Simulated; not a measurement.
# CoSi2/CaF2/CoSi2: conductance against the thickness of the layer, part 4 of 6

How fast does the current through CoSi2/CaF2/CoSi2 fall with each added layer? Both electrodes are CoSi2 fluorite(111); the barrier is CaF2 fluorite(111) (whole trilayers). In the first transport cell, after relaxation, the nearest pair of electrode and barrier is Si–F at 3.02 Å, along the normal, too long for a bond, at the lower face and Si–F at 3.02 Å, along the normal, too long for a bond, at the upper one. A gap without bonds adds to the barrier. All share a net of side 3.79 Å, which strains the lower electrode by +0.0 % and the barrier by -2.7 %, against typed lattice constants near PBE's. The first steps treat the bulk electrodes alone.

PBE DFT, plane waves, PAW files (the session's first sound run).

So far, transmission at the Fermi level (a spin, zone mean): step 4 (the open system: T(E)) 5.1e-8. Also channels of the lower lead: step 4 1.27.

## (5) Conductance on a fine mesh, atomic planes in the barrier 6, gap between the electrodes 11.01 Å

Level of this step: PBE DFT, plane waves, PAW files; ballistic transmission by layer matching between semi-infinite leads.

System of this step: CoSi2/CaF2/CoSi2. The cell holds 58 atoms: 18 Co, 34 Si, 4 F and 2 Ca. Cell: a = 3.790 Å, b = 3.790 Å, c = 75.822 Å, α = 90.0°, β = 90.0°, γ = 120.0°. Regions: left electrode, 26 atoms (9 Co and 17 Si); barrier, 6 atoms (4 F and 2 Ca); right electrode, 26 atoms (17 Si and 9 Co). Vacuum lies along c.

The conductance needs T(E) within ten thermal energies of the Fermi level, on steps under 1.5 kT, and a finer mesh (24×24), since the current can rest on few wavevectors.

input.yaml

```yaml
crystal:
  lattice:
    - [3.79, 0.0, 0.0]
    - [-1.895, 3.2822362803, 0.0]
    - [0.0, 0.0, 75.8217105651]
  atoms:
    - { symbol: Co, position: [0.66666667, 0.33333333, 0.0923218422] }
    - { symbol: Si, position: [0.0, 0.0, 0.1024907301] }
    - { symbol: Si, position: [0.66666667, 0.33333333, 0.1229280585] }
    - { symbol: Co, position: [0.0, 0.0, 0.1330969465] }
    - { symbol: Si, position: [0.33333333, 0.66666667, 0.1432658344] }
    - { symbol: Si, position: [0.0, 0.0, 0.1637031628] }
    - { symbol: Co, position: [0.33333333, 0.66666667, 0.1738720507] }
    - { symbol: Si, position: [0.66666667, 0.33333333, 0.1840409386] }
    - { symbol: Si, position: [0.33333333, 0.66666667, 0.204478267] }
    - { symbol: Co, position: [0.66666667, 0.33333333, 0.2146471549] }
    - { symbol: Si, position: [0.0, 0.0, 0.2248160428] }
    - { symbol: Si, position: [0.66666667, 0.33333333, 0.2452533712] }
    - { symbol: Co, position: [0.0, 0.0, 0.2554222591] }
    - { symbol: Si, position: [0.33333333, 0.66666667, 0.265591147] }
    - { symbol: Si, position: [0.0, 0.0, 0.2860284755] }
    - { symbol: Co, position: [0.33333333, 0.66666667, 0.2961973634] }
    - { symbol: Si, position: [0.66666667, 0.33333333, 0.3063662513] }
    - { symbol: Si, position: [0.33333333, 0.66666667, 0.3268035797] }
    - { symbol: Co, position: [0.66666667, 0.33333333, 0.3369724676] }
    - { symbol: Si, position: [0.0, 0.0, 0.3471413555] }
    - { symbol: Si, position: [0.66666667, 0.33333333, 0.3675786839] }
    - { symbol: Co, position: [0.0, 0.0, 0.3777475718] }
    - { symbol: Si, position: [0.33333333, 0.66666667, 0.3879164597] }
    - { symbol: Si, position: [0.0, 0.0, 0.4083537881] }
    - { symbol: Co, position: [0.33333333, 0.66666667, 0.418522676] }
    - { symbol: Si, position: [0.66666667, 0.33333333, 0.427372448] }
    - { symbol: F, position: [0.66666667, 0.33333333, 0.4672295743] }
    - { symbol: Ca, position: [0.0, 0.0, 0.4784422956] }
    - { symbol: F, position: [0.33333333, 0.66666667, 0.489543318] }
    - { symbol: F, position: [0.0, 0.0, 0.5104566677] }
    - { symbol: Ca, position: [0.33333333, 0.66666667, 0.5215576705] }
    - { symbol: F, position: [0.66666667, 0.33333333, 0.5327704114] }
    - { symbol: Si, position: [0.66666667, 0.33333333, 0.5726275514] }
    - { symbol: Co, position: [0.0, 0.0, 0.581477324] }
    - { symbol: Si, position: [0.33333333, 0.66666667, 0.5916462119] }
    - { symbol: Si, position: [0.0, 0.0, 0.6120835403] }
    - { symbol: Co, position: [0.33333333, 0.66666667, 0.6222524282] }
    - { symbol: Si, position: [0.66666667, 0.33333333, 0.6324213161] }
    - { symbol: Si, position: [0.33333333, 0.66666667, 0.6528586445] }
    - { symbol: Co, position: [0.66666667, 0.33333333, 0.6630275324] }
    - { symbol: Si, position: [0.0, 0.0, 0.6731964203] }
    - { symbol: Si, position: [0.66666667, 0.33333333, 0.6936337487] }
    - { symbol: Co, position: [0.0, 0.0, 0.7038026366] }
    - { symbol: Si, position: [0.33333333, 0.66666667, 0.7139715245] }
    - { symbol: Si, position: [0.0, 0.0, 0.734408853] }
    - { symbol: Co, position: [0.33333333, 0.66666667, 0.7445777409] }
    - { symbol: Si, position: [0.66666667, 0.33333333, 0.7547466288] }
    - { symbol: Si, position: [0.33333333, 0.66666667, 0.7751839572] }
    - { symbol: Co, position: [0.66666667, 0.33333333, 0.7853528451] }
    - { symbol: Si, position: [0.0, 0.0, 0.795521733] }
    - { symbol: Si, position: [0.66666667, 0.33333333, 0.8159590614] }
    - { symbol: Co, position: [0.0, 0.0, 0.8261279493] }
    - { symbol: Si, position: [0.33333333, 0.66666667, 0.8362968372] }
    - { symbol: Si, position: [0.0, 0.0, 0.8567341656] }
    - { symbol: Co, position: [0.33333333, 0.66666667, 0.8669030535] }
    - { symbol: Si, position: [0.66666667, 0.33333333, 0.8770719415] }
    - { symbol: Si, position: [0.33333333, 0.66666667, 0.8975092699] }
    - { symbol: Co, position: [0.66666667, 0.33333333, 0.9076781578] }
kpoints:
  mp_grid: { grid: [8, 8, 1] }
scf:
  occupations: { method: fermi_dirac, width: 0.1 }
  max_iter: 150
hamiltonian:
  xc: pbe
output:
  transmission:
    kmesh: [24, 24]
    e_range: [-0.26, 0.27]
    de: 0.0375
    leads: [[11, 14], [44, 47]]
```

Launch:

```
> dft run input.yaml --threads 8 --pin off --max-ram 24576MiB --backend cpu --events-out ev --progress --plain --runs-dir out
```

Numbers of over 12 decimals in the logs are rounded to 6 here.

Output:

```text
[...]
Crystal: 58 atoms, lattice volume = 943.197 Å³
Basis set: ecut = 420 eV, 18469 PW (Γ)
Bands: 303, of which v1, the nominal top of the filled ones, is band 245 counted from 1 (244 counted from 0)
Symmetry: 12 space group operations
[...]
k-points: 10 of 64
[...]
SCF iter   1: F=—  HF=-120786.189947 eV  |F-HF|=—  |Δ(HF+E_count)|=         —  Δρ=1.10e-2  dr2=2.29e1  ethr=1.77e-3  ⟨swp⟩=8.6  Hψ=15625  notcnv=0  defer=159
[...]
SCF iter  12: F=-120785.996526 eV  HF=-120785.996526 eV  |F-HF|=4.37e-8  |Δ(HF+E_count)|=   2.01e-9  Δρ=2.35e-6  dr2=5.55e-8  ethr=2.04e-11  ⟨swp⟩=17.5  Hψ=14999  notcnv=0
SCF 1 converged in 12 iterations: F = -120785.996526 eV  dr2 = 5.55e-8
[...]
transmission: 344 of 3416 steps passed
transmission: 688 of 3416 steps passed
[...]
transmission: 3416 of 3416 steps passed
SCF converged after 12 iterations
Free energy (F): -120785.996526 eV
[...]
Internal energy: -120785.197866 eV  (E = F + TS)
E sigma→0 (E₀):  -120785.597196 eV
Entropy (-TS):   -0.798660 eV (-13.770 meV/atom)
Fermi energy:    8.853479 eV
[...]
--- Band table (eV; the first three rows and the last of 10) ---
  k-point 0: bands = [... 241 lower, 10.3819, 10.6115, 10.6232, 10.7839, 10.7857, 10.8923, 10.8923, 10.8924, ... 54 higher]
  k-point 1: bands = [... 241 lower, 9.8727, 10.1243, 10.1244, 10.2463, 10.2483, 10.3499, 10.3499, 10.5491, ... 54 higher]
  k-point 2: bands = [... 241 lower, 9.0384, 9.2655, 9.2658, 9.3988, 9.3988, 9.6810, 9.6812, 9.7588, ... 54 higher]
  k-point 9: bands = [... 241 lower, 8.2426, 8.2950, 8.2950, 8.3317, 8.3317, 8.3457, 8.3457, 8.3750, ... 54 higher]
--- Transmission ---
  basis      : 109 plane waves across, 56 finite elements along
  points     : 61, standing for a mesh of 24 x 24
  filling    : by the input's occupations and mesh, since the crystals that have channels conduct as metals do. If one of these is a semiconductor, that mesh has misplaced its level
[...]
filled         : 11.0 meV over the level at which it is neutral
    channels       : 1.307292e0 a spin
    conductance    : 8.1030e14 S/m² at 300 K; may be off by some 0.0 % by where its bands' edges are placed, 3.7 % from the k-mesh, 0.8 % from the distance to neutral
    slowest decay  : 0.0876 /Å at (0.3333, 0.2083)
[...]
filled         : 11.0 meV over the level at which it is neutral
    channels       : 1.307292e0 a spin
[...]
slowest decay  : 0.0876 /Å at (0.3333, 0.2083)
  junction   : crystal 0 to crystal 1, 20.91 to 54.91 Å
    transmission   : 4.748096e-6 a spin
    conductance    : 3.1326e9 S/m² at 300 K (3.4095e9 on every other point, 3.1449e9 on every other energy)
    error estimate : 0.4 % from the energy spacing and 0.4 % from band edges of the leads and from resonances (wavevectors taken as independent; lower de), 9.4 % from the k-mesh, 69.7 % from the steps of its leads' Hamiltonians or their offsets (lay more layers), 3.4 % from the distance to neutral
    resistance     : 3.1922e2 Ω µm² beyond half of each lead's own
```

The job ended after 3.1 min (8 threads of Arm Neoverse V1, shared host; peak memory 11 GiB).

Numbers from this step:

```
free energy                                         : -120785.9965 eV
Fermi energy                                        : 8.853 eV
transmission at the Fermi level (a spin, zone mean) : 4.75e-6
channels of the lower lead                          : 1.307
channels of the upper lead                          : 1.307
ballistic conductance of the lower lead             : 8.10e14 S/m²
ballistic conductance of the upper lead             : 8.10e14 S/m²
junction conductance                                : 3.13e9 S/m²
error estimates by source, in the log's order       : 0.4, 0.4, 9.4, 69.7, 3.4 %
resistance-area product beyond the leads            : 319.2 Ω um²
```

One spin. Table of transmission, zone mean by energy, zero at the Fermi level:

```tsv
energy (eV)	transmission, zone mean
-0.260	5.3e-6
-0.223	5.6e-6
-0.185	5.9e-6
-0.147	5.6e-6
-0.110	5.4e-6
-0.072	5.4e-6
-0.035	5.3e-6
0.003	4.7e-6
0.040	4.3e-6
0.077	4.7e-6
0.115	4.7e-6
0.152	4.4e-6
0.190	4.2e-6
0.228	4.2e-6
0.265	4.5e-6
```

One spin. Table of open channels, zone mean, lower lead = upper lead by energy, zero at the Fermi level:

```tsv
energy (eV)	open channels, zone mean, lower lead = upper lead
-0.260	1.56
-0.223	1.54
-0.185	1.49
-0.147	1.44
-0.110	1.40
-0.072	1.38
-0.035	1.32
0.003	1.31
0.040	1.26
0.077	1.21
0.115	1.21
0.152	1.20
0.190	1.16
0.228	1.14
0.265	1.09
```

Transmission over k1 and k2. At 0.0025 eV from the Fermi level.

Ten even steps from '0' (0.00 × 1e-5) to '9' (2.22 × 1e-5):
```
000111111110000000550000
000000000000000000000000
210010000001001200000000
510101130311010150000000
510011123321110015500005
610011154445111001650005
510032544444452300150000
510003444444444300015000
210033444566544433001200
010012444678764442100100
000111544689986445111000
000001144579997544110000
000011154468998644511100
000100124446787644421001
200210033444566544433001
500051000344444444430001
500005100325444444523001
650005610011154445111001
550000551001112332111001
500000005101011303110101
200000000210010000001001
000000000000000000000000
000005500000001111111100
000255655200000255655200
```
Columns: k1 (b1) from -0.5 to 0.458; rows upwards: k2 (b2) from -0.5 to 0.458.

G = 3.1e9 S/m² (1/G = 319 Ω µm²). The largest error estimate is 70 %, from the leads' potential steps. In the worse lead the potential repeats within 6.9 meV, which the program lets pass, though it still puts 70 % of error on the junction's conductance through them. By hand, Landauer's formula with T at one energy: G = (e²/h) ΣT / A = 3.874e-5 S × 9.5e-6 / 12.44 Å² = 3.0e9 S/m², with T summed over both spins. The printed value averages T over the Fermi window and is 1.1 times this.

## (6) Conductance on a fine mesh, 61 atoms

System of this step: CoSi2/CaF2/CoSi2. The cell holds 61 atoms: 18 Co, 34 Si, 6 F and 3 Ca. Its edges and angles: a = 3.790 Å, b = 3.790 Å, c = 79.089 Å, α = 90.0°, β = 90.0°, γ = 120.0°. Regions: left electrode, 26 atoms (9 Co and 17 Si); barrier, 9 atoms (6 F and 3 Ca); right electrode, 26 atoms (17 Si and 9 Co). Vacuum lies along c.

Barrier layers are added or taken out in the middle, and the relaxed faces stay.

input.yaml

```yaml
crystal:
  lattice:
    - [3.79, 0.0, 0.0]
    - [-1.895, 3.2822362803, 0.0]
    - [0.0, 0.0, 79.0894882917]
  atoms:
    - { symbol: Co, position: [0.66666667, 0.33333333, 0.0885073371] }
    - { symbol: Si, position: [0.0, 0.0, 0.0982560723] }
    - { symbol: Si, position: [0.66666667, 0.33333333, 0.1178489819] }
    - { symbol: Co, position: [0.0, 0.0, 0.1275977171] }
    - { symbol: Si, position: [0.33333333, 0.66666667, 0.1373464522] }
    - { symbol: Si, position: [0.0, 0.0, 0.1569393619] }
    - { symbol: Co, position: [0.33333333, 0.66666667, 0.1666880971] }
    - { symbol: Si, position: [0.66666667, 0.33333333, 0.1764368322] }
    - { symbol: Si, position: [0.33333333, 0.66666667, 0.1960297419] }
    - { symbol: Co, position: [0.66666667, 0.33333333, 0.2057784771] }
    - { symbol: Si, position: [0.0, 0.0, 0.2155272122] }
    - { symbol: Si, position: [0.66666667, 0.33333333, 0.2351201219] }
    - { symbol: Co, position: [0.0, 0.0, 0.2448688571] }
    - { symbol: Si, position: [0.33333333, 0.66666667, 0.2546175922] }
    - { symbol: Si, position: [0.0, 0.0, 0.2742105019] }
    - { symbol: Co, position: [0.33333333, 0.66666667, 0.2839592371] }
    - { symbol: Si, position: [0.66666667, 0.33333333, 0.2937079722] }
    - { symbol: Si, position: [0.33333333, 0.66666667, 0.3133008819] }
    - { symbol: Co, position: [0.66666667, 0.33333333, 0.3230496171] }
    - { symbol: Si, position: [0.0, 0.0, 0.3327983522] }
    - { symbol: Si, position: [0.66666667, 0.33333333, 0.3523912619] }
    - { symbol: Co, position: [0.0, 0.0, 0.3621399971] }
    - { symbol: Si, position: [0.33333333, 0.66666667, 0.3718887322] }
    - { symbol: Si, position: [0.0, 0.0, 0.3914816419] }
    - { symbol: Co, position: [0.33333333, 0.66666667, 0.4012303771] }
    - { symbol: Si, position: [0.66666667, 0.33333333, 0.4097144988] }
    - { symbol: F, position: [0.66666667, 0.33333333, 0.4479248294] }
    - { symbol: Ca, position: [0.0, 0.0, 0.4586742694] }
    - { symbol: F, position: [0.33333333, 0.66666667, 0.4693166256] }
    - { symbol: F, position: [0.0, 0.0, 0.4893658885] }
    - { symbol: Ca, position: [0.33333333, 0.66666667, 0.5000000025] }
    - { symbol: F, position: [0.66666667, 0.33333333, 0.5106340761] }
    - { symbol: F, position: [0.33333333, 0.66666667, 0.5306833606] }
    - { symbol: Ca, position: [0.66666667, 0.33333333, 0.5413256981] }
    - { symbol: F, position: [0.0, 0.0, 0.5520751569] }
    - { symbol: Si, position: [0.0, 0.0, 0.5902855006] }
    - { symbol: Co, position: [0.33333333, 0.66666667, 0.5987696229] }
    - { symbol: Si, position: [0.66666667, 0.33333333, 0.6085183581] }
    - { symbol: Si, position: [0.33333333, 0.66666667, 0.6281112678] }
    - { symbol: Co, position: [0.66666667, 0.33333333, 0.6378600029] }
    - { symbol: Si, position: [0.0, 0.0, 0.6476087381] }
    - { symbol: Si, position: [0.66666667, 0.33333333, 0.6672016478] }
    - { symbol: Co, position: [0.0, 0.0, 0.6769503829] }
    - { symbol: Si, position: [0.33333333, 0.66666667, 0.6866991181] }
    - { symbol: Si, position: [0.0, 0.0, 0.7062920278] }
    - { symbol: Co, position: [0.33333333, 0.66666667, 0.7160407629] }
    - { symbol: Si, position: [0.66666667, 0.33333333, 0.7257894981] }
    - { symbol: Si, position: [0.33333333, 0.66666667, 0.7453824078] }
    - { symbol: Co, position: [0.66666667, 0.33333333, 0.7551311429] }
    - { symbol: Si, position: [0.0, 0.0, 0.7648798781] }
    - { symbol: Si, position: [0.66666667, 0.33333333, 0.7844727878] }
    - { symbol: Co, position: [0.0, 0.0, 0.7942215229] }
    - { symbol: Si, position: [0.33333333, 0.66666667, 0.8039702581] }
    - { symbol: Si, position: [0.0, 0.0, 0.8235631678] }
    - { symbol: Co, position: [0.33333333, 0.66666667, 0.8333119029] }
    - { symbol: Si, position: [0.66666667, 0.33333333, 0.8430606381] }
    - { symbol: Si, position: [0.33333333, 0.66666667, 0.8626535478] }
    - { symbol: Co, position: [0.66666667, 0.33333333, 0.8724022829] }
    - { symbol: Si, position: [0.0, 0.0, 0.8821510181] }
    - { symbol: Si, position: [0.66666667, 0.33333333, 0.9017439277] }
    - { symbol: Co, position: [0.0, 0.0, 0.9114926629] }
kpoints:
  mp_grid: { grid: [8, 8, 1] }
scf:
  occupations: { method: fermi_dirac, width: 0.1 }
  max_iter: 150
hamiltonian:
  xc: pbe
output:
  transmission:
    kmesh: [24, 24]
    e_range: [-0.26, 0.27]
    de: 0.0375
    leads: [[11, 14], [47, 50]]
```

Output:

```text
[...]
Crystal: 61 atoms, lattice volume = 983.848 Å³
Basis set: ecut = 420 eV, 19273 PW (Γ)
Bands: 318, of which v1, the nominal top of the filled ones, is band 257 counted from 1 (256 counted from 0)
Symmetry: 12 space group operations
[...]
k-points: 10 of 64
[...]
SCF iter   1: F=—  HF=-124225.969796 eV  |F-HF|=—  |Δ(HF+E_count)|=         —  Δρ=1.08e-2  dr2=2.22e1  ethr=1.77e-3  ⟨swp⟩=9.1  Hψ=16815  notcnv=0  defer=190
[...]
SCF iter  12: F=-124225.782897 eV  HF=-124225.782897 eV  |F-HF|=2.52e-8  |Δ(HF+E_count)|=   1.20e-8  Δρ=2.39e-6  dr2=5.17e-8  ethr=1.95e-11  ⟨swp⟩=18.2  Hψ=16676  notcnv=0
SCF 1 converged in 12 iterations: F = -124225.782897 eV  dr2 = 5.17e-8
[...]
transmission: 368 of 3660 steps passed
transmission: 736 of 3660 steps passed
[...]
transmission: 3660 of 3660 steps passed
SCF converged after 12 iterations
Free energy (F): -124225.782897 eV
[...]
Internal energy: -124224.984238 eV  (E = F + TS)
E sigma→0 (E₀):  -124225.383567 eV
Entropy (-TS):   -0.798659 eV (-13.093 meV/atom)
Fermi energy:    8.785943 eV
[...]
--- Band table (eV; the first three rows and the last of 10) ---
  k-point 0: bands = [... 253 lower, 10.3144, 10.5484, 10.5513, 10.7169, 10.7176, 10.8248, 10.8248, 10.8248, ... 57 higher]
  k-point 1: bands = [... 253 lower, 9.8051, 10.0568, 10.0568, 10.1795, 10.1800, 10.2823, 10.2823, 10.4820, ... 57 higher]
  k-point 2: bands = [... 253 lower, 8.9709, 9.1981, 9.1981, 9.3313, 9.3313, 9.6136, 9.6136, 9.6913, ... 57 higher]
  k-point 9: bands = [... 253 lower, 8.1750, 8.2274, 8.2274, 8.2641, 8.2641, 8.2782, 8.2782, 8.3074, ... 57 higher]
--- Transmission ---
  basis      : 109 plane waves across, 60 finite elements along
  points     : 61, standing for a mesh of 24 x 24
[...]
filled         : 11.0 meV over the level at which it is neutral
    channels       : 1.307292e0 a spin
[...]
slowest decay  : 0.0876 /Å at (0.3333, 0.2083)
[...]
filled         : 11.0 meV over the level at which it is neutral
    channels       : 1.307292e0 a spin
[...]
slowest decay  : 0.0876 /Å at (0.3333, 0.2083)
  junction   : crystal 0 to crystal 1, 20.91 to 58.18 Å
    transmission   : 5.143929e-8 a spin
[...]
resistance     : 3.0281e4 Ω µm² beyond half of each lead's own
```

Wall time 3.3 min (8 threads); peak memory 12 GiB; 22 min of CPU time.

This step gave:

```yaml
free_energy: -124225.7829 eV
fermi_energy: 8.786 eV
transmission_at_the_fermi_level_a_spin_zone_mean: 5.14e-8
junction_conductance: 33024000 S/m²
error_estimates_by_source_in_the_log_s_order: 0.1, 41.4, 4.9, 492.9, 0.1 %
resistance_area_product_beyond_the_leads: 30281 Ω um²
```

One spin. The transmission, zone mean by energy, zero at the Fermi level:

```tsv
energy (eV)	transmission, zone mean
-0.260	4.1e-8
-0.223	4.4e-8
-0.185	4.7e-8
-0.147	4.8e-8
-0.110	4.8e-8
-0.072	5.0e-8
-0.035	5.1e-8
0.003	5.1e-8
0.040	5.3e-8
0.077	5.8e-8
0.115	6.1e-8
0.152	6.2e-8
0.190	6.3e-8
0.228	6.5e-8
0.265	7.1e-8
```

One spin. Open channels, zone mean, lower lead = upper lead against energy, zero at the Fermi level:

```tsv
energy (eV)	open channels, zone mean, lower lead = upper lead
-0.260	1.56
-0.223	1.54
-0.185	1.49
-0.147	1.44
-0.110	1.40
-0.072	1.38
-0.035	1.32
0.003	1.31
0.040	1.26
0.077	1.21
0.115	1.21
0.152	1.20
0.190	1.16
0.228	1.14
0.265	1.09
```

Transmission over k1 and k2. At 0.0025 eV from the Fermi level.

Ten even steps from '0' (0.00 × 1e-7) to '9' (6.13 × 1e-7):
```
000000000000000000000000
000000000000000000000000
000000000000000000000000
000000000000000000000000
000000001100000000000000
000000011111000000000000
000000111111110000000000
000001112222211100000000
000001112344321110000000
000000112467642110000000
000000112478874211000000
000000012368986321000000
000000011247887421100000
000000001124676421100000
000000001112344321110000
000000000111222221110000
000000000001111111100000
000000000000011111000000
000000000000000110000000
000000000000000000000000
000000000000000000000000
000000000000000000000000
000000000000000000000000
000000000000000000000000
```
Columns: k1 (b1) from -0.5 to 0.458; rows upwards: k2 (b2) from -0.5 to 0.458.

G = 3.3e7 S/m² (1/G = 30281 Ω µm²), 0.011 times the step before of this kind. The largest error estimate is 493 %, from the leads' potential steps. In the worse lead the potential repeats within 6.9 meV, which the program lets pass, though it still puts 493 % of error on the junction's conductance through them.

(Continued in part 5 of 6.)

[Logs are printed without paths, hosts, clocks, repeated set-up lines and the standing remarks that a program may print on its own settings, such as how far it seeks lower states.]

[Hosts, paths, dates, database ids (printed as entryN), source tags and the programs' standing remarks are cut or masked in the printed files.]
